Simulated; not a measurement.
# Dielectric response of CsPbCl3 (001), CsCl faces films, part 5 of 5

Wanted: ε of perovskite CsPbCl3 (001), CsCl faces by finite fields on slabs, and the band edges against the vacuum where run.

Plane-wave DFT, PBE, built-in PAW (the session's first sound run).

So far. Step 22 (The bulk crystal): The gap is 1.94 eV. Step 23 (Band edges against the vacuum, levels PBE): The program warns that the averaged potential varies by 0.40 eV in the slab's middle, which these edges carry as an error.

### Step 24. The bulk with HSE06

This step: plane-wave DFT, HSE06, built-in PAW.

System of this step: perovskite CsPbCl3. It takes space group Pm-3m (No. 221, cubic). The conventional cell has a = 5.610 Å, b = 5.610 Å, c = 5.610 Å, α = 90.00°, β = 90.00°, γ = 90.00°. Nearest to Cs lie 12 Cl at 3.97 Å. Pb has 6 Cl at 2.81 Å nearest. Nearest to Cl lie 2 Pb at 2.81 Å and 4 Cs at 3.97 Å. Farther neighbours and most contacts between anions are not listed.

A hybrid functional removes part of the gap error, and is affordable in the small bulk cell.

The input, input.yaml:

```yaml
crystal:
  lattice:
    - [5.61, 0.0, 0.0]
    - [0.0, 5.61, 0.0]
    - [0.0, 0.0, 5.61]
  atoms:
    - { symbol: Cs, position: [0.0, 0.0, 0.0] }
    - { symbol: Pb, position: [0.5, 0.5, 0.5] }
    - { symbol: Cl, position: [0.5, 0.5, 0.0] }
    - { symbol: Cl, position: [0.0, 0.5, 0.5] }
    - { symbol: Cl, position: [0.5, 0.0, 0.5] }
kpoints:
  mp_grid: { grid: [4, 4, 4] }
hamiltonian:
  xc: hse06
scf:
  occupations: { method: fixed }
  convergence: { dr2_threshold: 1.0e-08 }
output:
  eigenvalues: true
checkpoint:
  write: bulk-hse.run
  compress: false
  write_wavefunctions: false
```

Launch:

```sh
$ dft run input.yaml --threads 4 --pin off --max-ram 12288MiB --backend cpu --events-out ev --progress --plain --runs-dir out
```

Numbers of over 12 decimals in the logs are rounded to 6 here.

The program printed:

```text
[...]
davidson cushion auto → on  (no smearing: the cushion is to keep the highest requested band from converging to the state above it; pin scf.eigensolver.cushion to override)
Crystal: 5 atoms, lattice volume = 176.558 Å³
Basis set: ecut = 420 eV, 3407 PW (Γ)
Bands: 27, of which v1, the nominal top of the filled ones, is band 22 counted from 1 (21 counted from 0)
Symmetry: 48 space group operations
[...]
k-points: 10 of 64
[...]
SCF iter   1: F=—  HF=-20823.257522 eV  |F-HF|=—  |Δ(HF+E_count)|=         —  Δρ=5.21e-4  dr2=3.50e-4  ethr=1.77e-3  ⟨swp⟩=2.4  Hψ=1923  notcnv=0
[...]
SCF iter   2: F=-20823.257833 eV  HF=-20823.257785 eV  |F-HF|=4.83e-5  |Δ(HF+E_count)|=   2.63e-4  Δρ=1.87e-4  dr2=3.56e-5  ethr=7.95e-7  ⟨swp⟩=7.2  Hψ=1165  notcnv=0  defer=17
SCF 1 stopped early in 2 iterations: F = -20823.257833 eV  dr2 = 3.56e-5
[...]
Exchange kernel: α = 0.2500, screened, ω = 0.2079 Å⁻¹, Wigner–Seitz truncation, v(0) = 1046.5314 eV·Å³, q-mesh 4×4×4, nearest image of the exchange supercell L = 22.44 Å, pair-density grid 25×25×25, without the augmentation charges, whose exchange is taken in its separable form by FFT convolution over the k-point mesh (sized by the pseudopotential files, 40×40×40 at the most), smooth part of the exact exchange by density-matrix convolution
Frozen-core exchange: fock
SCF iter   1: F=—  HF=-20833.963090 eV  |F-HF|=—  |Δ(HF+E_count)|=         —  Δρ=3.80e-3  dr2=2.10e-2  ethr=8.09e-7  ⟨swp⟩=8.6  Hψ=1550  notcnv=0
[...]
SCF iter   5: F=-20833.962299 eV  HF=-20833.962303 eV  |F-HF|=3.37e-6  |Δ(HF+E_count)|=   6.33e-5  Δρ=4.79e-5  dr2=6.44e-6  ethr=1.34e-8  ⟨swp⟩=4.6  Hψ=909  notcnv=0  defer=1
SCF 2 stopped early in 5 iterations: F = -20833.962299 eV  dr2 = 6.44e-6
[...]
hybrid outer 1: dexx = +7.874e-3 eV, tail = 3.05e-5 eV
[...]
Frozen-core exchange: fock
SCF iter   1: F=—  HF=-20833.962167 eV  |F-HF|=—  |Δ(HF+E_count)|=         —  Δρ=2.53e-5  dr2=8.36e-7  ethr=3.46e-7  ⟨swp⟩=2.5  Hψ=605  notcnv=0
[...]
SCF iter   4: F=-20833.962167 eV  HF=-20833.962167 eV  |F-HF|=9.24e-10  |Δ(HF+E_count)|=   1.21e-8  Δρ=1.24e-6  dr2=1.22e-9  ethr=8.78e-11  ⟨swp⟩=3.0  Hψ=721  notcnv=0
SCF 3 converged in 4 iterations: F = -20833.962167 eV  dr2 = 1.22e-9
hybrid outer 2: dexx = +3.734e-7 eV, tail = 7.75e-9 eV, Δε = 2.60e-3 eV (about 5.95e-5 eV left of the loop's levels)
hybrid SCF converged: 2 outer / 9 inner (+2 warm-up), last move |dexx| = 3.73e-7 eV, tail = 7.75e-9 eV
[...]
Free energy (F): -20833.962167 eV
Frozen-core exchange: fock
[...]
Internal energy: -20833.962167 eV  (E = F + TS)
E sigma→0 (E₀):  -20833.962167 eV
Fermi energy:    3.672019 eV
[...]
--- Band table (eV; the first three rows and the last of 10) ---
  k-point 0: bands = [... 18 lower, 0.4487, 0.5838, 0.5838, 0.5838, 7.7393, 8.6913, 8.6913, 9.6594, ... 1 higher]
  k-point 1: bands = [... 18 lower, 0.3987, 0.5229, 0.5229, 0.7809, 8.2597, 9.0788, 9.1145, 9.3202, ... 1 higher]
  k-point 2: bands = [... 18 lower, 0.3480, 0.4615, 0.4615, 1.7136, 7.4266, 9.1257, 9.6474, 9.8872, ... 1 higher]
  k-point 9: bands = [... 18 lower, 0.9094, 0.9094, 0.9094, 3.6720, 6.2849, 6.2849, 6.2849, 9.5573, ... 1 higher]
```

Wall time 17 s (4 threads of Arm Neoverse V2, shared host); peak memory 3.5 GiB.

Numbers from this step:

| Quantity | Value |
| --- | --- |
| gap on the k-mesh | 2.613 eV |

The gap is 2.61 eV.

### Step 25. Band edges against the vacuum, levels HSE06

This step: plane-wave DFT, PBE, built-in PAW; band edges against the vacuum, bulk levels by HSE06.

System of this step: CsPbCl3 (001), CsCl faces, 5 units. The cell holds 27 atoms: 6 Cs, 16 Cl and 5 Pb. Its edges and angles: a = 5.610 Å, b = 5.610 Å, c = 46.050 Å, α = 90.0°, β = 90.0°, γ = 90.0°. It derives from CsPbCl3 (perovskite CsPbCl3). Vacuum lies along c.

The same line-up with the hybrid's levels.

The input, align.yaml:

```yaml
surface:
  bulk: { run: bulk.run, levels_from: { run: bulk-hse.run } }
  slab: { run: rel5.run, axis: 3 }
  face: plus
  period: 5.61
```

Launch:

```sh
$ dft align-bands align.yaml -- --threads 4 --pin off
```

The program printed:

```text
plus face
ionisation energy 4.491 eV
electron affinity 1.878 eV
  bulk: levels by hse06 on the potential of pbe; from 20.22 to 25.83 Å its average varies by 0.4002 eV and climbs by +0.0000; the bulk's density to 3.10 % (its layers are strained against the bulk's: take a thicker slab or side, or run the bulk at their strain); the bulk's run parts from the cell's at basis.xc_grid, basis.xc_grid of the levels' run
  vacuum: slopes by 0.0000 eV/Å; line-up 5.0614 eV
  of the bulk's run: of the levels' run: its band edges are its mesh's, and a band can turn off it. A run with kpoints.band_path: { path: [VBM, CBM], npoints: 1 } finds the zone's; its band edges are of a coarser mesh than the slab's or the interface's, whose density can shift them: a run under levels_from is taken as it is
[...]
```

Elapsed: 0.07 s, on 4 threads.

Numbers from this step:

| Item | Value |
| --- | --- |
| ionisation energy | 4.491 eV |
| electron affinity | 1.878 eV |

Check by hand: ionisation energy less affinity, 4.49 − (1.88) = 2.61 eV, is the bulk gap at this level.

The program warns that the averaged potential varies by 0.40 eV in the slab's middle, which these edges carry as an error.

### Step 26. The same run with other settings

This step: plane-wave DFT, PBE, built-in PAW, but for the change named below.

System of this step: CsPbCl3 (001), CsCl faces, 2 units. The cell holds 12 atoms: 3 Cs, 7 Cl and 2 Pb. Cell: a = 5.610 Å, b = 5.610 Å, c = 29.220 Å, α = 90.0°, β = 90.0°, γ = 90.0°. It derives from CsPbCl3 (perovskite CsPbCl3). Vacuum lies along c.

A run with a changed input: it repeats the earlier run at 0.05 V/Å, 2 units with hamiltonian.xc from pbe to lda, scf.occupations.method from fixed to methfessel_paxton and scf.occupations.width to 0.2.

The input, input.yaml:

```yaml
crystal:
  lattice:
    - [5.61, 0.0, 0.0]
    - [0.0, 5.61, 0.0]
    - [0.0, 0.0, 29.22]
  atoms:
    - { symbol: Cs, position: [0.0, 0.0, 0.3180656708] }
    - { symbol: Cl, position: [0.5, 0.5, 0.3018430958] }
    - { symbol: Pb, position: [0.5, 0.5, 0.3983039204] }
    - { symbol: Cl, position: [0.0, 0.5, 0.4005644935] }
    - { symbol: Cl, position: [0.5, 0.0, 0.4005644935] }
    - { symbol: Cs, position: [0.0, 0.0, 0.5000000008] }
    - { symbol: Cl, position: [0.5, 0.5, 0.4999999979] }
    - { symbol: Pb, position: [0.5, 0.5, 0.601696082] }
    - { symbol: Cl, position: [0.0, 0.5, 0.5994355054] }
    - { symbol: Cl, position: [0.5, 0.0, 0.5994355054] }
    - { symbol: Cs, position: [0.0, 0.0, 0.6819343277] }
    - { symbol: Cl, position: [0.5, 0.5, 0.6981569069] }
kpoints:
  mp_grid: { grid: [6, 6, 1] }
hamiltonian:
  xc: lda
scf:
  occupations: { method: methfessel_paxton, width: 0.2 }
  convergence: { dr2_threshold: 1.0e-10 }
efield:
  axis: 3
  dipole_correction: true
  ramp_position: 0.97
  ramp_width: 0.06
  amplitude: 0.05
output:
  write_potential: true
  write_density: true
  volumetric_format: npy
```

Launch:

```sh
$ dft run input.yaml --threads 4 --pin off --max-ram 12288MiB --backend cpu --events-out ev --progress --plain --runs-dir out
```

The program printed:

```text
[...]
Crystal: 12 atoms, lattice volume = 919.615 Å³
Basis set: ecut = 420 eV, 18005 PW (Γ)
Bands: 64, of which v1, the nominal top of the filled ones, is band 52 counted from 1 (51 counted from 0)
Symmetry: 8 space group operations
k-points: 10 of 36
[...]
SCF iter   1: F=—  HF=-47048.084829 eV  |F-HF|=—  |Δ(HF+E_count)|=         —  Δρ=1.69e-2  dr2=6.65e0  ethr=3.10e-3  p=0.120 e·Å  D=2.36e-2 V/Å  ΔV_dip=-0.69 eV  dr2_dipole=1.11e-3  V_vac-E_F(+/−)=5.80/5.15 eV  ⟨swp⟩=11.8  Hψ=3433  notcnv=0
[...]
SCF iter  12: F=-47045.703411 eV  HF=-47045.703411 eV  |F-HF|=0.00e0  |Δ(HF+E_count)|=  6.55e-11  S|Δr|=    0.00e0  Δρ=3.04e-8  dr2=9.47e-12  ethr=1.00e-12  p=0.088 e·Å  D=1.73e-2 V/Å  ΔV_dip=-0.50 eV  dr2_dipole=2.53e-14  V_vac-E_F(+/−)=4.18/3.34 eV  ⟨swp⟩=17.2  Hψ=3335  notcnv=0
SCF 1 converged in 12 iterations: F = -47045.703411 eV  dr2 = 9.47e-12
[...]
SCF converged after 12 iterations
[...]
Free energy (F): -47045.703411 eV
[...]
Internal energy: -47045.703411 eV  (E = F + TS)
E sigma→0 (E₀):  -47045.703411 eV
Fermi energy:    0.116958 eV
Step filling:    the computed levels leave a gap of 2.2083 eV = 11.0 smearing widths at the electron count; against every level under it full and every level over it empty, smearing changes F+E_penalty+E_count by +2.48e-13 meV and its σ→0 estimate by -3.60e-12 meV
Dipole field:    D = 0.017260 V/Å  (p = 0.087716 e·Å, saw-weighted, corrected)
Work function:   not extracted (applied field tilts the vacuum); planar V_es + V_field profile in the machine report
[...]
--- Band table (eV; the first three rows and the last of 10) ---
  k-point 0: bands = [... 48 lower, -2.7791, -2.6383, -2.6383, -2.2964, 2.2192, 2.4825, 2.6837, 3.4492, ... 8 higher]
  k-point 1: bands = [... 48 lower, -2.7447, -2.6587, -2.6275, -2.2442, 2.4054, 2.6689, 2.7036, 3.4953, ... 8 higher]
  k-point 2: bands = [... 48 lower, -2.6989, -2.6659, -2.5218, -2.0137, 2.4353, 2.6452, 2.7802, 3.0514, ... 8 higher]
  k-point 9: bands = [... 48 lower, -2.6087, -2.6087, -1.3503, -0.9808, 1.2275, 1.2275, 1.4611, 1.4611, ... 8 higher]
```

It took 22 s on 4 threads; peak memory 1.7 GiB; 85 s of CPU time.

```
                     quantity  this run  earlier run  difference
dipole along the normal (e·Å)   0.08772      0.08659      0.0011
       gap on the k-mesh (eV)     2.208        2.393       -0.19
```

What moves beyond 0.01 in its unit (for the dipole 0.5 % and 5e-5 e·Å): gap on the k-mesh (-0.185 eV) and dipole along the normal (+0.00112 e·Å).

The change shows in the results, which are not taken further.

### Step 27. The same run with other settings

This step: plane-wave DFT, PBE, built-in PAW.

Another changed input: it repeats the earlier run at 0.05 V/Å, 2 units with scf.occupations.method from fixed to fermi_dirac, scf.occupations.width to 0.3 and scf.mixing.preconditioner to kerker.

input.yaml, as its differences from that of step 26:

```diff
@@ -21,6 +21,7 @@
 hamiltonian:
-  xc: lda
+  xc: pbe
 scf:
-  occupations: { method: methfessel_paxton, width: 0.2 }
+  occupations: { method: fermi_dirac, width: 0.3 }
   convergence: { dr2_threshold: 1.0e-10 }
+  mixing: { preconditioner: kerker }
 efield:
```

The program printed:

```text
band count auto-derived: 79 (N_el = 104.0; filled up to band 52; 64 by the electrons, moments and atoms)
[...]
Crystal: 12 atoms, lattice volume = 919.615 Å³
Basis set: ecut = 420 eV, 18005 PW (Γ)
Bands: 79, of which v1, the nominal top of the filled ones, is band 52 counted from 1 (51 counted from 0)
Symmetry: 8 space group operations
k-points: 10 of 36
[...]
SCF iter   1: F=—  HF=-48403.214871 eV  |F-HF|=—  |Δ(HF+E_count)|=         —  Δρ=1.87e-2  dr2=7.88e0  ethr=3.10e-3  p=0.120 e·Å  D=2.36e-2 V/Å  ΔV_dip=-0.69 eV  dr2_dipole=1.13e-3  V_vac-E_F(+/−)=5.65/4.99 eV  ⟨swp⟩=13.6  Hψ=5349  notcnv=0
[...]
SCF iter  50: F=-48400.551133 eV  HF=-48400.551133 eV  |F-HF|=4.42e-9  |Δ(HF+E_count)|=   3.23e-8  Δρ=3.89e-8  dr2=3.02e-11  ethr=1.00e-12  p=0.089 e·Å  D=1.74e-2 V/Å  ΔV_dip=-0.51 eV  dr2_dipole=1.63e-11  V_vac-E_F(+/−)=3.95/3.11 eV  ⟨swp⟩=5.4  Hψ=3091  notcnv=0
SCF 1 converged in 50 iterations: F = -48400.551133 eV  dr2 = 3.02e-11
[...]
SCF converged after 50 iterations
[...]
an eigenvalue changed by more than its tolerance at an iteration that met the thresholds in force, so the SCF went on 1 time: the last check found none over its tolerance
Free energy (F): -48400.551133 eV
[...]
Internal energy: -48400.518101 eV  (E = F + TS)
E sigma→0 (E₀):  -48400.534617 eV
Entropy (-TS):   -0.033032 eV (-2.753 meV/atom)
Fermi energy:    0.380677 eV
Dipole field:    D = 0.017446 V/Å  (p = 0.088661 e·Å, saw-weighted, corrected)
Work function:   not extracted (applied field tilts the vacuum); planar V_es + V_field profile in the machine report
[...]
--- Band table (eV; the first three rows and the last of 10) ---
  k-point 0: bands = [... 48 lower, -2.5360, -2.3979, -2.3979, -2.0410, 2.5914, 2.8457, 3.1840, 3.7076, ... 23 higher]
  k-point 1: bands = [... 48 lower, -2.4992, -2.4167, -2.3866, -1.9853, 2.7394, 2.9997, 3.2219, 3.7967, ... 23 higher]
  k-point 2: bands = [... 48 lower, -2.4538, -2.4297, -2.2560, -1.7424, 2.8466, 3.0907, 3.2279, 3.3173, ... 23 higher]
  k-point 9: bands = [... 48 lower, -2.3790, -2.3790, -1.0613, -0.6926, 1.7045, 1.7045, 1.9247, 1.9247, ... 23 higher]
```

It took 73 s on 4 threads; peak memory 2.1 GiB; 4.7 min of CPU time.

```
                     quantity  this run  earlier run  difference
dipole along the normal (e·Å)   0.08866      0.08659      0.0021
```

It moves by +0.00207 e·Å.

The change shows in the results, which are not taken further.

### Step 28. Results

```yaml
electronic_eps_from_the_thickness_series: 3.71
static_eps_from_the_thickness_series: 42.3
local_electronic_eps_middle_of_5_units: 3.74
ionisation_energy_levels_by_pbe: 4.08 eV
electron_affinity_levels_by_pbe: 2.14 eV
ionisation_energy_levels_by_hse06: 4.49 eV
electron_affinity_levels_by_hse06: 1.88 eV
```

What this shows: The films give an electronic ε of 3.71 and a static ε of 42.3. The slope of the series and the field inside the thickest film give 3.71 and 3.74, in agreement. Ions raise ε from 3.71 to 42.3. A static value this large rests on a slope near 1, so small errors in the relaxed forces change it much, and it depends strongly on the in-plane lattice constant. The static value rests on two thicknesses alone. HSE06 levels deepen the valence edge by 0.41 eV on the same PBE surface dipole. The alignment warns that the averaged potential still varies by 0.40 eV in the slab's middle, which the band edges carry as an error. The in-plane lattice constants are held at typed bulk values. Semilocal functionals tend to overestimate the electronic ε a little.

[Logs are printed without paths, hosts, clocks, repeated set-up lines and the standing remarks that a program may print on its own settings, such as how far it seeks lower states.]

[Hosts, paths, dates, database ids (printed as entryN), source tags and the programs' standing remarks are cut or masked in the printed files.]

[Maps of the electrostatic potential energy from the program leave out the sawtooth potential of an applied field or a dipole correction, so their vacuum need not be flat; planar profiles and work functions include it.]
